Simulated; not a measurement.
The electronic bands computed for Mo wire along [111], 5 atoms a period.

Computed with an electronic-structure code: DFT PBE, plane waves, PAW; channels and complex bands of a perfect wire. Settings: cutoff 420 eV, 1×1×31 k-mesh, smearing width 0.05 eV. The program's warnings: xc potential rough in thin density.

The electronic bands at the labelled points (eV, zero at the Fermi level):

```csv
point,band 32,band 33,band 34,band 35,band 36,band 37,band 38,band 39
Γ,-1.06,-0.71,-0.54,-0.16,0.40,0.54,0.92,1.13
halfway,-0.92,-0.83,-0.53,-0.41,-0.31,-0.16,0.48,0.64
Z,-0.28,-0.12,0.38,0.55,1.07,1.20,1.62,1.89
```

Question: What does this show?

Of the bands kept, 4 cross the Fermi level on this path. An even count of 70 valence electrons could fill 35 bands, but bands overlap in energy here, so the system is a metal.

The run (SCF, transmission, bands and DOS, PBE, Mo, 5 atoms, k-mesh 1×1×31, cutoff 420 eV) took 2.5 min on 8 threads of Intel Xeon Platinum 8259CL at 2.50GHz (Skylake/Cascade Lake), shared host.

[Logs are printed without paths, hosts, clocks, repeated set-up lines and the standing remarks that a program may print on its own settings, such as how far it seeks lower states.]

[Hosts, paths, dates, database ids (printed as entryN), source tags and the programs' standing remarks are cut or masked in the printed files.]
